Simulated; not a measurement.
# Scatterers in a linear C chain

Wanted: T(E), conductance and thermopower of the chain with each of a few defects.

Method: DFT RPBE, plane waves, PAW; relaxation of a chain's period, in the first sound run; inputs show where later runs differ.

## Step 1: Starting point

The cell holds 1 atom: 1 C. Its edges and angles: a = 7.500 Å, b = 7.500 Å, c = 1.414 Å, α = 90.0°, β = 90.0°, γ = 90.0°. Vacuum lies along a and b. The structure's axis is c.

## Step 2: The relaxed wire

Band widths follow the bond lengths, so the chain is relaxed first. The atoms and the third cell vector are free; the box across stays fixed as vacuum. Moments are seeded so that a magnetic state can form if it lies lower. A Fermi-Dirac smearing is set since the result may be a metal. The pressure printed is a third of the stress's trace over the whole box, vacuum included; only the stress along the axis is relaxed.

input.yaml

```yaml
crystal:
  lattice:
    - [7.5, 0.0, 0.0]
    - [0.0, 7.5, 0.0]
    - [0.0, 0.0, 1.4136]
  atoms:
    - { symbol: C, position: [0.5, 0.5, 0.0], spin: 0.3 }
magnetization:
  spin_polarized: true
kpoints:
  mp_grid: { grid: [1, 1, 57] }
scf:
  occupations: { method: fermi_dirac, width: 0.05 }
hamiltonian:
  xc: rpbe
relax:
  cell: { fix: [a, b, alpha, beta, gamma] }
  max_steps: 60
```

Run with:

```console
> dft run input.yaml --threads 4 --pin off --max-ram 8192MiB --backend cpu --events-out ev --progress --plain --runs-dir out
```

Numbers of over 12 decimals in the logs are rounded to 6 here.

The log of the run:

```text
Engine: dft, aarch64-unknown-linux-gnu
Pseudopotentials: kind: paw
Pseudopotential: C, paw, valence charge 4, recommended cutoff 420 eV (normal), C.paw
Functional definition: RPBE
  parameter kappa = 0.804
  parameter beta = 0.066725
  exchange = rpbe_x(kappa = kappa, mu = beta*pi^2/3)
  correlation = pbe_c(beta = beta)
Crystal: 1 atoms, lattice volume = 79.515 Å³
Basis set: ecut = 420 eV, 1581 PW (Γ), exchange–correlation on 108×108×20 points (8 copies of the dense FFT grid, shifted against one another)
Bands: 7, of which v1, the nominal top of the filled ones, is band 2 counted from 1 (1 counted from 0)
Symmetry: 16 space group operations
Space group: P4/mmm (ITA 123), of the structure as read, at distance tolerance 4.3e-5 Å
Magnetic group: BNS 123.339 (UNI 999), of the structure as read, at distance tolerance 4.3e-5 Å
k-points: 29 of 57
Non-local potential: C, projectors of the file, l = 0: 2, l = 1: 2, l = 2: 1
PAW form: soft (Blöchl's): semilocal exchange-correlation on the pseudo side does not see the compensation charge
PAW frozen core: C, regenerated for the run's functional, and the local potential with it (the file was generated under x = pbe(κ = 0.804, μ = 0.219515), c = pbe(β = 0.066725))
PAW one-centre angular grid: C, 110 points (default); XC on 64 Gauss nodes
Initial density: superposition of atomic densities (neutral atoms: chi_scale 0, normalization atom)
Starting moments: Σ|m| = 0.3 μB on 1 of 1 site
Initial wavefunctions: pseudopotential atomic-orbital guess
Functional: x = rpbe, c = pbe(β = 0.066725)
SCF iter   1: F=—  HF=-251.133763 eV  |F-HF|=—  |Δ(HF+E_count)|=         —  Δρ=1.97e-2 (↑1.32e-2 ↓1.97e-2)  dr2=7.22e-1  dr2_m=2.93e-2  M=0.042 μB ∫|m|=0.044 μB  β_m=0.30  ethr=3.10e-3  ⟨swp⟩=6.3  Hψ=3240  notcnv=0
preconditioner: auto → none  [insulator: Δε(μ)=0.443 eV  Ē_g=16.022 eV  σ=0.050 eV  W_gap=0.55  n_scr=8 (ndim 8)  ℏωp=7.2 eV  f_vac=0.680  D(μ)=0.42/eV (n_scr^D=4)  ε∞_Penn≈1.2]
SCF iter   2: F=—  HF=-250.938521 eV  |F-HF|=—  |Δ(HF+E_count)|=   1.95e-1  Δρ=1.21e-2 (↑8.27e-3 ↓1.21e-2)  dr2=2.14e-1  dr2_m=1.57e-2  M=0.036 μB ∫|m|=0.037 μB  β_m=0.30  ethr=3.10e-3  ⟨swp⟩=3.0  Hψ=1234  notcnv=0  defer=31
SCF iter   3: F=—  HF=-250.872815 eV  |F-HF|=—  |Δ(HF+E_count)|=   6.57e-2  Δρ=4.55e-3 (↑4.55e-3 ↓3.73e-3)  dr2=8.24e-3  dr2_m=7.97e-3  M=0.034 μB ∫|m|=0.035 μB  β_m=0.30  ethr=3.10e-3  ⟨swp⟩=2.2  Hψ=727  notcnv=0  defer=31
SCF iter   4: F=—  HF=-250.876188 eV  |F-HF|=—  |Δ(HF+E_count)|=   3.37e-3  Δρ=2.62e-3 (↑2.14e-3 ↓2.62e-3)  dr2=5.49e-4  dr2_m=4.04e-3  M=0.033 μB ∫|m|=0.033 μB  β_m=0.30  ethr=2.06e-4  ⟨swp⟩=2.8  Hψ=714  notcnv=0  defer=43
SCF iter   5: F=—  HF=-250.877745 eV  |F-HF|=—  |Δ(HF+E_count)|=   1.56e-3  Δρ=1.74e-3 (↑1.74e-3 ↓1.72e-3)  dr2=5.71e-6  dr2_m=2.18e-3  M=0.030 μB ∫|m|=0.030 μB  β_m=0.30  ethr=1.37e-5  ⟨swp⟩=2.7  Hψ=577  notcnv=0  defer=43
SCF iter   6: F=—  HF=-250.878695 eV  |F-HF|=—  |Δ(HF+E_count)|=   9.50e-4  Δρ=1.30e-3 (↑1.29e-3 ↓1.30e-3)  dr2=7.73e-7  dr2_m=1.22e-3  M=0.027 μB ∫|m|=0.027 μB  β_m=0.30  ethr=1.43e-7  ⟨swp⟩=2.1  Hψ=751  notcnv=0  defer=43
SCF iter   7: F=—  HF=-250.879226 eV  |F-HF|=—  |Δ(HF+E_count)|=   5.31e-4  Δρ=9.94e-4 (↑9.94e-4 ↓9.94e-4)  dr2=3.83e-9  dr2_m=7.20e-4  M=0.024 μB ∫|m|=0.024 μB  β_m=0.30  ethr=1.93e-8  ⟨swp⟩=2.2  Hψ=503  notcnv=0  defer=43
Mixer restart at iter 7: flushing history
spin-set hold released at iteration 7 (site moments contracting): the magnetisation degrees of freedom join the quasi-Newton model from the next iteration; the mixer history was flushed
SCF iter   8: F=—  HF=-250.879542 eV  |F-HF|=—  |Δ(HF+E_count)|=   3.16e-4  Δρ=7.77e-4 (↑7.77e-4 ↓7.77e-4)  dr2=1.86e-9  dr2_m=4.40e-4  M=0.021 μB ∫|m|=0.021 μB  β_m=0.60  ethr=9.58e-11  ⟨swp⟩=3.3  Hψ=634  notcnv=0  defer=43
SCF iter   9: F=—  HF=-250.880099 eV  |F-HF|=—  |Δ(HF+E_count)|=   5.56e-4  Δρ=1.77e-4 (↑1.77e-4 ↓1.77e-4)  dr2=7.33e-11  dr2_m=2.28e-5  M=0.007 μB ∫|m|=0.007 μB  β_m=0.82  ethr=4.64e-11  ⟨swp⟩=4.1  Hψ=835  notcnv=0  defer=43
SCF iter  10: F=—  HF=-250.880134 eV  |F-HF|=—  |Δ(HF+E_count)|=   3.56e-5  Δρ=3.86e-5 (↑3.85e-5 ↓3.86e-5)  dr2=6.26e-11  dr2_m=1.09e-6  M=0.001 μB ∫|m|=0.001 μB  β_m=0.91  ethr=1.83e-12  ⟨swp⟩=4.7  Hψ=800  notcnv=0  defer=43
SCF iter  11: F=—  HF=-250.880136 eV  |F-HF|=—  |Δ(HF+E_count)|=   2.10e-6  Δρ=3.51e-6 (↑3.51e-6 ↓3.32e-6)  dr2=6.90e-11  dr2_m=8.49e-9  M=-0.000 μB ∫|m|=0.000 μB  β_m=0.96  ethr=1.56e-12  ⟨swp⟩=4.6  Hψ=979  notcnv=0
SCF iter  12: F=—  HF=-250.880136 eV  |F-HF|=—  |Δ(HF+E_count)|=   1.20e-8  Δρ=4.61e-7 (↑4.61e-7 ↓3.43e-7)  dr2=5.73e-11  dr2_m=1.11e-10  M=0.000 μB ∫|m|=0.000 μB  β_m=0.82  ethr=1.56e-12  ⟨swp⟩=3.1  Hψ=799  notcnv=0
SCF iter  13: F=—  HF=-250.880136 eV  |F-HF|=—  |Δ(HF+E_count)|=  2.12e-10  Δρ=1.30e-7 (↑1.01e-7 ↓1.30e-7)  dr2=2.87e-12  dr2_m=9.39e-12  M=0.000 μB ∫|m|=0.000 μB  β_m=0.74  ethr=1.43e-12  ⟨swp⟩=2.0  Hψ=679  notcnv=0
SCF iter  14: F=-250.880136 eV  HF=-250.880136 eV  |F-HF|=4.26e-13  |Δ(HF+E_count)|=  2.06e-11  Δρ=1.91e-8 (↑1.80e-8 ↓1.91e-8)  dr2=7.54e-15  dr2_m=2.48e-13  M=0.000 μB ∫|m|=0.000 μB  ethr=1.00e-12  ⟨swp⟩=2.0  Hψ=650  notcnv=0
WARN: the starting moments were not kept: the SCF closed with an absolute magnetisation of 9.0e-7 μB, where they sum to 0.3 μB in size (1 site). That is at most 0.1 of that sum. Measured as dr2_m measures the in/out step, that magnetisation stands 4.2e-13 eV from none, at or under the dr2_threshold of 1.0e-7 eV: it is no larger than a step whose dr2_m would equal this threshold. The system may hold no moment; this SC [...]
SCF 1 converged in 14 iterations: F = -250.880136 eV  dr2 = 7.54e-15
  greatest PAW one-centre occupation: 0.631 electrons in one spin orbital (limit 2), on the C atom at site 0 (counted from 0), in its partial waves of l = 0
relax step   1: F+E_penalty+E_count = -250.88013638 eV  Δ(F+E_penalty+E_count) = +0.000e0 eV  max|allowed force component| = 0.000e0 eV/Å  Δτ_max = 0.0000 Å  P = -6.378 GPa  Ω = 79.515 Å³  fix = [a, b, alpha, beta, gamma]  reactions: a +0.021, b +0.021 GPa  (14 SCF iters, dr2 threshold 1.00e-7 eV, accepted)
Crystal: 1 atoms, lattice volume = 75.639 Å³
Basis set: ecut = 420 eV, 1501 PW (Γ), exchange–correlation on 108×108×20 points (8 copies of the dense FFT grid, shifted against one another)
Initial density: handed on by an earlier stage of this run
Starting moments: Σ|m| = 0.3 μB on 1 of 1 site; this step starts from the density that it was given
Initial wavefunctions: those handed on with the density
iter 1 solved again at ethr=1.70e-3 eV; its pass at ethr=3.10e-3 eV (dr2=6.80e-2 eV) is discarded
[...]
iter 6 did not close the SCF: its close was put off for a magnetic moment that had not settled (scf_convergence_deferred on its scf_iter line)
SCF iter   6: F=-251.357437 eV  HF=-251.357437 eV  |F-HF|=1.61e-8  |Δ(HF+E_count)|=   4.91e-7  Δρ=6.36e-6 (↑4.36e-6 ↓6.36e-6)  dr2=4.64e-9  dr2_m=1.63e-8  M=0.000 μB ∫|m|=0.000 μB  β_m=0.96  ethr=3.20e-10  ⟨swp⟩=4.2  Hψ=950  notcnv=0
iter 7 did not close the SCF: its close was put off for a magnetic moment that had not settled (scf_convergence_deferred on its scf_iter line)
SCF iter   7: F=-251.357437 eV  HF=-251.357437 eV  |F-HF|=8.48e-11  |Δ(HF+E_count)|=   3.49e-8  Δρ=7.12e-7 (↑7.12e-7 ↓4.20e-7)  dr2=1.45e-10  dr2_m=1.49e-10  M=0.000 μB ∫|m|=0.000 μB  β_m=0.94  ethr=1.16e-10  ⟨swp⟩=1.6  Hψ=1174  notcnv=0
SCF iter   8: F=-251.357437 eV  HF=-251.357437 eV  |F-HF|=4.26e-13  |Δ(HF+E_count)|=  2.70e-10  Δρ=7.70e-8 (↑7.70e-8 ↓3.03e-8)  dr2=2.22e-12  dr2_m=9.17e-13  M=0.000 μB ∫|m|=0.000 μB  ethr=3.63e-12  ⟨swp⟩=1.0  Hψ=1101  notcnv=0
the starting moments were not kept: the SCF closed with an absolute magnetisation of 1.2e-6 μB, where they sum to 0.3 μB in size (1 site). That is at most 0.1 of that sum. Measured as dr2_m measures the in/out step, that magnetisation stands 8.3e-13 eV from none, at or under the dr2_threshold of 1.0e-7 eV: it is no larger than a step whose dr2_m would equal this threshold.
SCF 3 converged in 8 iterations: F = -251.357437 eV  dr2 = 2.22e-12
  greatest PAW one-centre occupation: 0.701 electrons in one spin orbital (limit 2), on the C atom at site 0 (counted from 0), in its partial waves of l = 0
relax step   3: F+E_penalty+E_count = -251.35743667 eV  Δ(F+E_penalty+E_count) = -1.093e-1 eV  max|allowed force component| = 0.000e0 eV/Å  Δτ_max = 0.0000 Å  P = +0.835 GPa  Ω = 71.762 Å³  energy of the carried Pulay correction = +1.973e-3 eV  fix = [a, b, alpha, beta, gamma]  reactions: a +0.033, b +0.033 GPa  (8 SCF iters, dr2 threshold 1.00e-7 eV, accepted)
[...]
relax step   4: F+E_penalty+E_count = -251.36195796 eV  Δ(F+E_penalty+E_count) = -4.521e-3 eV  max|allowed force component| = 0.000e0 eV/Å  Δτ_max = 0.0000 Å  P = +0.010 GPa  Ω = 72.394 Å³  energy of the carried Pulay correction = +1.801e-3 eV  fix = [a, b, alpha, beta, gamma]  reactions: a +0.033, b +0.033 GPa  (7 SCF iters, dr2 threshold 1.00e-7 eV, accepted)
[...]
relax step   5: F+E_penalty+E_count = -251.36087092 eV  Δ(F+E_penalty+E_count) = +1.087e-3 eV  max|allowed force component| = 0.000e0 eV/Å  Δτ_max = 0.0000 Å  P = -0.010 GPa  Ω = 72.394 Å³  fix = [a, b, alpha, beta, gamma]  reactions: a +0.016, b +0.016 GPa  stress off target by 6.12e-2 GPa on what of the cell is left free  SCF on the basis re-selected at this cell (its energy is not comparable with the rows above)  (5 SCF iters)
[...]
relax step   6: F+E_penalty+E_count = -251.36087879 eV  Δ(F+E_penalty+E_count) = -7.872e-6 eV  max|allowed force component| = 0.000e0 eV/Å  Δτ_max = 0.0000 Å  P = +0.010 GPa  Ω = 72.378 Å³  energy of the carried Pulay correction = +4.798e-6 eV  fix = [a, b, alpha, beta, gamma]  reactions: a +0.016, b +0.016 GPa  (6 SCF iters, dr2 threshold 9.37e-9 eV, accepted)
iter 1 solved again at ethr=7.30e-8 eV; its pass at ethr=3.10e-3 eV (dr2=2.92e-6 eV) is discarded
SCF iter   1: F=—  HF=-251.360878 eV  |F-HF|=—  |Δ(HF+E_count)|=         —  Δρ=2.30e-7 (↑2.30e-7 ↓2.30e-7)  dr2=2.17e-11  dr2_m=1.74e-13  M=0.000 μB ∫|m|=0.000 μB  β_m=0.30  ethr=7.30e-8  ⟨swp⟩=3.3  Hψ=4389  notcnv=0
eigensolver tolerance schedule: the retry pair's looser diagonalisation over-reported the residual by 134870.46 of it (diagonalisation noise at an unbounded share of the residual, at the tolerance the schedule requests for it); recorded, not acted on — ethr = c·dr2/N_el stays at c = 1.0e-1
preconditioner: auto → none  [insulator: Δε(μ)=0.738 eV  Ē_g=19.003 eV  σ=0.050 eV  W_gap=0.75  n_scr=12 (ndim 8)  ℏωp=8.7 eV  f_vac=0.732  D(μ)=0.53/eV (n_scr^D=4)  ε∞_Penn≈1.2]
SCF iter   2: F=—  HF=-251.360878 eV  |F-HF|=—  |Δ(HF+E_count)|=   3.70e-7  Δρ=1.74e-7 (↑1.71e-7 ↓1.74e-7)  dr2=9.94e-12  dr2_m=1.21e-13  M=0.000 μB ∫|m|=0.000 μB  β_m=0.34  ethr=1.00e-12  ⟨swp⟩=3.7  Hψ=1544  notcnv=0
SCF iter   3: F=-251.360878 eV  HF=-251.360878 eV  |F-HF|=3.47e-11  |Δ(HF+E_count)|=  3.93e-11  Δρ=1.19e-7 (↑1.16e-7 ↓1.19e-7)  dr2=4.05e-12  dr2_m=8.65e-14  M=0.000 μB ∫|m|=0.000 μB  ethr=1.00e-12  ⟨swp⟩=3.6  Hψ=1271  notcnv=0
the starting moments were not kept: the SCF closed with an absolute magnetisation of 4.3e-7 μB, where they sum to 0.3 μB in size (1 site). That is at most 0.1 of that sum. Measured as dr2_m measures the in/out step, that magnetisation stands 1.0e-13 eV from none, at or under the dr2_threshold of 1.0e-11 eV: it is no larger than a step whose dr2_m would equal this threshold.
SCF 7 converged in 3 iterations: F = -251.360878 eV  dr2 = 4.05e-12
relax step   7: F+E_penalty+E_count = -251.36087757 eV  Δ(F+E_penalty+E_count) = +1.227e-6 eV  max|allowed force component| = 0.000e0 eV/Å  Δτ_max = 0.0000 Å  P = +0.010 GPa  Ω = 72.378 Å³  fix = [a, b, alpha, beta, gamma]  reactions: a +0.016, b +0.016 GPa  stress off target by 1.60e-3 GPa on what of the cell is left free  SCF on the basis re-selected at this cell (its energy is not comparable with the rows above)  (3 SCF iters)
basis re-selected at this cell: Δ(F+E_penalty+E_count) = +1.227e-6 eV, ΔP = +0.000 GPa vs the last step (what re-selecting the basis moved, of the pressure what is left beyond the Pulay correction that the steps carried, after the strain that the cell walked since its last selection, with what the two solves' SCF thresholds leave and, on support functions, any second-order correction that the steps lacked; it is no measure of the basis error at this ecutwfc). This SCF's stress stands 1.60e-3 GPa from its target on what of the cell is left free (relax.cell.stress_tol is 5.00e-2 GPa) and its largest allowed force component is 0.00e0 eV/Å (relax.f_tol is 1.00e-2 eV/Å): [rest of the remark cut]
SCF converged after 3 iterations
Magnetization: 0.0000 μB (2.0000 up, 2.0000 down)
Absolute magnetization: 0.0000 μB (∫|ρ↑−ρ↓|, with the PAW one-centre terms)
Spin contamination: 0.0000 ħ² per cell (⟨S²⟩ above its minimum at these occupations)
Per-site moments (μB) at R_I (Å): [(1.329242377121362e-7, 0.530775)]
Free energy (F): -251.360878 eV
Harris-Foulkes:  -251.360878 eV  (|F-HF|=3.47e-11)
Internal energy: -251.356931 eV  (E = F + TS)
E sigma→0 (E₀):  -251.358904 eV
Entropy (-TS):   -0.003946 eV (-3.946 meV/atom)
Fermi energy:    -3.858383 eV
--- Per-component energies (eV) ---
  E_band       = -47.991397
  E_kinetic    = 88.162845
  E_local      = -459.813233  (includes V_loc(G=0)·N_el)
  E_nonlocal   = 27.198636
  E_hartree    = 180.253739
  E_xc         = -46.862544
  E_vxc        = -57.633364  (∫ρ·V_xc dr)
  E_paw        = -100.504069  (= ΣΔE_a)
  E_vpaw       = -6.413779  (= ΣTr[D̂ρ^β])
  E_aug_tail   = 0.000008  (compensation charges beyond the density's cutoff)
  E_ewald      = 60.222501
  E_core_change = -0.014814  (= ΣΔE_core)
  E_smearing   = -0.003946  (= −TS)
  E_closure    = 0.000000  (closes the sum)
  Σ components = -251.360878   (vs F -251.360878, Δ=0.00e0)
--- Forces (eV/Å), atoms counted from 1 ---
  atom   1  C      0.00000000     0.00000000     0.00000000
  max |Σ_I F_I| component: 8.68e-30 eV/Å
--- Stress (GPa, compression-positive) ---
        0.015568       0.000000       0.000000
        0.000000       0.015568       0.000000
        0.000000       0.000000      -0.001597
  P = ⅓ Tr σ = 0.0098 GPa (0.098 kbar)
--- Relaxed structure (5 steps of the walk, 5 accepted, 2 SCFs on fresh bases) ---
  F+E_penalty+E_count = -251.36087757 eV   max|allowed force component| = 0.000e0 eV/Å   (the final SCF, on the basis selected at the relaxed cell)
  cell:  # Å, volume = 72.3784 Å³
    - [7.5, 0.0, 0.0]
    - [0.0, 7.5, 0.0]
    - [0.0, 0.0, 1.286728]
  atoms:
    - { symbol: C, position: [0.5, 0.5, 0.0] }
```

The job ended after 5.2 s (4 threads of Arm Neoverse V1, shared host; peak memory 0.31 GiB).

The steps of the relaxation:

```
step  energy less that of the first step (eV)  largest force component (eV/Å)  pressure (GPa)  volume (Å³)
   1                                   0.0000                          0.0000           -6.38        79.52
   2                                  -0.3680                          0.0000           -3.50        75.64
   3                                  -0.4773                          0.0000            0.84        71.76
   4                                  -0.4818                          0.0000            0.01        72.39
  5*                                  -0.4807                          0.0000           -0.01        72.39
   6                                  -0.4807                          0.0000            0.01        72.38
  7*                                  -0.4807                          0.0000            0.01        72.38
```

Relaxation steps marked * repeat the geometry before them on a plane-wave basis chosen anew for their cell, so energy and pressure can jump there.

| cell as run | before | after | change |
| --- | --- | --- | --- |
| c (Å) | 1.414 | 1.287 | -9.0 % |

The relaxed structure:

```xyz
1
Lattice="7.5000 0.0000 0.0000 0.0000 7.5000 0.0000 0.0000 0.0000 1.2867" Properties=species:S:1:pos:R:3
C     3.7500    3.7500    0.0000
```

Numbers from this step:

```
energy at zero smearing    : -251.3589 eV
cell length along the wire : 1.287 Å
```

The cell's length comes to 1.287 Å with no moment.

(Part 1 of 6 ends here.)

[Logs are printed without paths, hosts, clocks, repeated set-up lines and the standing remarks that a program may print on its own settings, such as how far it seeks lower states.]

[Hosts, paths, dates, database ids (printed as entryN), source tags and the programs' standing remarks are cut or masked in the printed files.]
